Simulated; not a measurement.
# Stack of H-SiSi-H chair under honeycomb SnS, shifted by two thirds of the diagonal in a perpendicular field, part 4 of 4

What dipole does a perpendicular field induce in the stack of H-SiSi-H chair under honeycomb SnS, shifted by two thirds of the diagonal, and does the gap follow? A positive field points along +c.

Plane-wave DFT, PBE-D4, built-in PAW (the session's first sound run).

So far. Step 11 (Relaxing in the field, field -0.1 V/Å): The dipole is 0.0322 e·Å, -0.0545 e·Å from its value without field, and the gap on the mesh 0.433 eV. Step 12 (Response, atoms relaxed): The induced dipole is that of a conductor 7.83 Å thick.

## (13) Varying the input

This step: plane-wave DFT, PBE-D4, built-in PAW.

A run with a changed input: it repeats the earlier run at 0.05 V/Å with scf.occupations.width from 0.02585 removed, scf.occupations.method from fermi_dirac to tetrahedron_uncorrected and scf.n_extra_bands to 2.

File input.yaml:

```yaml
crystal:
  lattice:
    - [3.8138320451, 0.0, 0.0]
    - [-1.9069160226, 3.3028754368, 0.0]
    - [0.0, 0.0, 26.0744355413]
  atoms:
    - { symbol: H, position: [0.6666666667, 0.3333333333, 0.3451656695] }
    - { symbol: Si, position: [0.6666666667, 0.3333333333, 0.4027097775] }
    - { symbol: Si, position: [0.3333333333, 0.6666666667, 0.4314451197] }
    - { symbol: H, position: [0.3333333333, 0.6666666667, 0.4889667441] }
    - { symbol: S, position: [0.3333333333, 0.6666666667, 0.6000100839] }
    - { symbol: Sn, position: [0.0, 0.0, 0.6548343305] }
kpoints:
  mp_grid: { grid: [18, 18, 1] }
  band_path:
    path: [[0, 0, 0], [0.5, 0, 0], [0.33333333, 0.33333333, 0], [0, 0, 0]]
    npoints: 16
hamiltonian:
  xc: pbe
  dispersion: d4
scf:
  occupations: { method: tetrahedron_uncorrected }
  convergence: { dr2_threshold: 1.0e-10 }
  n_extra_bands: 2
efield:
  axis: 3
  dipole_correction: true
  ramp_position: 0.97
  ramp_width: 0.06
  amplitude: 0.05
output:
  write_potential: true
  write_density: true
  volumetric_format: npy
```

On the command line:

```
> dft run input.yaml --threads 2 --pin off --max-ram 3072MiB --backend cpu --events-out ev --progress --plain --runs-dir out
```

Numbers of over 12 decimals in the logs are rounded to 6 here.

Log:

```text
[...]
Crystal: 6 atoms, lattice volume = 328.450 Å³
Basis set: ecut = 420 eV, 6411 PW (Γ)
Bands: 17, of which v1, the nominal top of the filled ones, is band 15 counted from 1 (14 counted from 0)
Symmetry: 6 space group operations
[...]
k-points: 37 of 324 (time reversal used)
[...]
SCF iter   1: F=—  HF=-8232.293548 eV  |F-HF|=—  |Δ(HF+E_count)|=         —  Δρ=3.21e-2  dr2=4.64e0  ethr=3.10e-3  p=0.034 e·Å  D=1.88e-2 V/Å  ΔV_dip=-0.49 eV  dr2_dipole=1.70e-1  V_vac-E_F(+/−)=7.07/6.37 eV  ⟨swp⟩=7.8  Hψ=4040  notcnv=0
[...]
SCF iter  13: F=-8231.059480 eV  HF=-8231.059480 eV  |F-HF|=2.91e-11  |Δ(HF+E_count)|=  8.55e-10  Δρ=1.55e-7  dr2=8.79e-11  ethr=1.00e-12  p=0.114 e·Å  D=6.27e-2 V/Å  ΔV_dip=-1.63 eV  dr2_dipole=3.13e-12  V_vac-E_F(+/−)=4.15/4.59 eV  ⟨swp⟩=1.9  Hψ=2098  notcnv=0
SCF 1 converged in 13 iterations: F = -8231.059480 eV  dr2 = 8.79e-11
[...]
SCF converged after 13 iterations
Stability not checked: this state was not tested for a lower state beside it, because the mixer in use, unlike msr1, does not test its closes by its own steps (another_mixer; see scf.mixing.algorithm and scf.lower_state_search)
Free energy (F): -8231.059480 eV
[...]
Internal energy: -8231.059480 eV  (E = F + TS)
E sigma→0 (E₀):  -8231.059480 eV
Fermi energy:    -1.143279 eV
Dipole field:    D = 0.062660 V/Å  (p = 0.113735 e·Å, saw-weighted, corrected)
Work function:   not extracted (applied field tilts the vacuum); planar V_es + V_field profile in the machine report
[...]
--- Band table (eV; the first three rows and the last of 37) ---
  k-point 0: bands = [... 11 lower, -3.3917, -2.7997, -1.1433, -1.1433, -0.2297, 1.3346]
  k-point 1: bands = [... 11 lower, -3.4290, -2.7760, -1.4595, -1.2192, -0.0745, 1.5568]
  k-point 2: bands = [... 11 lower, -3.5327, -2.7354, -2.1425, -1.4160, 0.2549, 1.8142]
  k-point 36: bands = [... 11 lower, -4.6952, -4.3148, -4.1356, -3.1487, -0.1797, 1.4508]
```

It took 23 s on 2 threads of Arm Neoverse V1, shared host; peak memory 0.63 GiB; 45 s of CPU time.

This step gave:

| Property | Result |
| --- | --- |
| gap on the k-mesh | 0.7082 eV |
| dipole along the normal | 0.1137 e·Å |
| gap along the path | 0.7082 eV |
| smallest direct gap along the path | 0.9136 eV |
| gap, the smaller of path and mesh | 0.7082 eV |

Electronic bands along the path, in eV, zero at the Fermi level:

```
  point  band 12  band 13  band 14  band 15  band 16  band 17
      Γ    -2.25    -1.66     0.00     0.00     0.91     2.48
halfway    -2.80    -2.69    -1.53    -0.92     1.25     2.55
      M    -3.24    -2.92    -2.13    -1.50     0.71     2.15
halfway    -3.52    -2.93    -2.56    -2.03     1.06     2.90
      K    -3.55    -3.17    -2.99    -2.01     0.96     2.59
halfway    -3.00    -2.84    -1.69    -1.51     1.59     3.03
      Γ    -2.25    -1.66     0.00     0.00     0.91     2.48
```

```
                               quantity  this run  earlier run  difference
          dipole along the normal (e·Å)    0.1137       0.1137      2.4e-6
                gap along the path (eV)    0.7082       0.7082     -1.0e-6
smallest direct gap along the path (eV)    0.9136       0.9136      2.0e-6
```

Nothing in the table moves by 0.01 in its unit (for the dipole 0.5 % and 5e-5 e·Å). The run took 13 SCF cycles against 14.

The path shows an indirect gap of 0.71 eV (valence top at Γ, conduction bottom at M). The least direct gap is 0.91 eV.

## (14) The same run with other settings: hamiltonian.xc = "revpbe"

This step: plane-wave DFT, PBE-D4, built-in PAW, but for the change named below.

Another changed input: it repeats the earlier run at 0.05 V/Å with hamiltonian.xc from pbe to revpbe.

input.yaml, as its differences from that of step 13:

```diff
@@ -18,8 +18,7 @@
 hamiltonian:
-  xc: pbe
+  xc: revpbe
   dispersion: d4
 scf:
-  occupations: { method: tetrahedron_uncorrected }
+  occupations: { method: fermi_dirac, width: 0.02585 }
   convergence: { dr2_threshold: 1.0e-10 }
-  n_extra_bands: 2
 efield:
```

Log:

```text
[...]
Crystal: 6 atoms, lattice volume = 328.450 Å³
Basis set: ecut = 420 eV, 6411 PW (Γ)
Bands: 21, of which v1, the nominal top of the filled ones, is band 15 counted from 1 (14 counted from 0)
Symmetry: 6 space group operations
[...]
k-points: 37 of 324 (time reversal used)
[...]
SCF iter   1: F=—  HF=-8246.349432 eV  |F-HF|=—  |Δ(HF+E_count)|=         —  Δρ=3.25e-2  dr2=4.68e0  ethr=3.10e-3  p=0.034 e·Å  D=1.88e-2 V/Å  ΔV_dip=-0.49 eV  dr2_dipole=1.69e-1  V_vac-E_F(+/−)=6.05/5.35 eV  ⟨swp⟩=9.1  Hψ=5147  notcnv=0
[...]
SCF iter  14: F=-8245.173577 eV  HF=-8245.173577 eV  |F-HF|=3.27e-11  |Δ(HF+E_count)|=  3.82e-10  Δρ=5.97e-8  dr2=1.48e-11  ethr=1.00e-12  p=0.115 e·Å  D=6.32e-2 V/Å  ΔV_dip=-1.65 eV  dr2_dipole=1.27e-12  V_vac-E_F(+/−)=3.72/4.17 eV  ⟨swp⟩=12.7  Hψ=3427  notcnv=0
SCF 1 converged in 14 iterations: F = -8245.173577 eV  dr2 = 1.48e-11
[...]
SCF converged after 14 iterations
Free energy (F): -8245.173577 eV
[...]
Internal energy: -8245.173577 eV  (E = F + TS)
E sigma→0 (E₀):  -8245.173577 eV
Fermi energy:    -0.712601 eV
Dipole field:    D = 0.063195 V/Å  (p = 0.114707 e·Å, saw-weighted, corrected)
Work function:   not extracted (applied field tilts the vacuum); planar V_es + V_field profile in the machine report
[...]
--- Band table (eV; the first three rows and the last of 37) ---
  k-point 0: bands = [... 11 lower, -3.3221, -2.7123, -1.0833, -1.0833, -0.0741, 1.4255, 2.5247, 2.5380, ... 2 higher]
  k-point 1: bands = [... 11 lower, -3.3591, -2.6895, -1.3956, -1.1593, 0.0764, 1.6415, 2.3776, 2.5689, ... 2 higher]
  k-point 2: bands = [... 11 lower, -3.4620, -2.6498, -2.0739, -1.3561, 0.3962, 1.8958, 2.0253, 2.6452, ... 2 higher]
  k-point 36: bands = [... 11 lower, -4.6218, -4.2707, -4.0845, -3.0613, -0.0556, 1.5835, 2.7370, 2.9477, ... 2 higher]
```

Wall time 29 s (2 threads); peak memory 0.69 GiB.

This step gave:

```yaml
dipole_along_the_normal: 0.1147 e·Å
gap_along_the_path: 0.7797 eV
smallest_direct_gap_along_the_path: 1.009 eV
gap_the_smaller_of_path_and_mesh: 0.7797 eV
```

Electronic bands along the path, in eV, zero at the Fermi level of the run, which the smearing sets inside the gap:

```
  point  band 12  band 13  band 14  band 15  band 16  band 17  band 18  band 19
      Γ    -2.61    -2.00    -0.37    -0.37     0.64     2.14     3.24     3.25
halfway    -3.15    -3.06    -1.88    -1.29     0.96     2.22     2.55     3.50
      M    -3.60    -3.31    -2.47    -1.88     0.41     1.83     2.27     3.13
halfway    -3.89    -3.31    -2.93    -2.38     0.75     2.60     2.86     3.35
      K    -3.91    -3.56    -3.37    -2.35     0.66     2.30     3.45     3.66
halfway    -3.36    -3.23    -2.05    -1.87     1.29     2.74     2.82     3.49
      Γ    -2.61    -2.00    -0.37    -0.37     0.64     2.14     3.24     3.25
```

```
                               quantity  this run  earlier run  difference
          dipole along the normal (e·Å)    0.1147       0.1137      9.7e-4
                gap along the path (eV)    0.7797       0.7082       0.072
smallest direct gap along the path (eV)     1.009       0.9136       0.096
```

What moves beyond 0.01 in its unit (for the dipole 0.5 % and 5e-5 e·Å): smallest direct gap along the path (+0.0957 eV), gap along the path (+0.0715 eV) and dipole along the normal (+0.000974 e·Å).

## (15) Results

```yaml
gap_without_field: 0.615 eV
ionisation_energy_upper_face: 3.76 eV
electron_affinity_upper_face: 3.14 eV
step_between_the_vacuum_levels: -1.25 eV
equivalent_conductor_thickness_atoms_held: 7.76 Å
equivalent_conductor_thickness_atoms_relaxed: 7.83 Å
```

In words: The induced dipole equals that of a perfect conductor 7.76 Å thick, while the outer atoms lie 8.07 Å apart; an out-of-plane ε follows only once a thickness t is chosen, by 1 − 1/ε = 7.76 Å / t. The two faces differ: the vacuum level above lies 1.25 eV lower than the one below. The gap goes from 0.62 eV to 1.17 eV at 0.3 V/Å. Letting the atoms follow the field adds 0.06 Å to the equivalent conductor thickness: the ionic part of the response. With the field reversed the gap is 0.52 eV at -0.05 V/Å. Semilocal functionals give gaps that are too small, and excitons are not included. Spin-orbit coupling is left out, which matters for the bands of elements this heavy.

[Logs are printed without paths, hosts, clocks, repeated set-up lines and the standing remarks that a program may print on its own settings, such as how far it seeks lower states.]

[Hosts, paths, dates, database ids (printed as entryN), source tags and the programs' standing remarks are cut or masked in the printed files.]

[Maps of the electrostatic potential energy from the program leave out the sawtooth potential of an applied field or a dipole correction, so their vacuum need not be flat; planar profiles and work functions include it.]
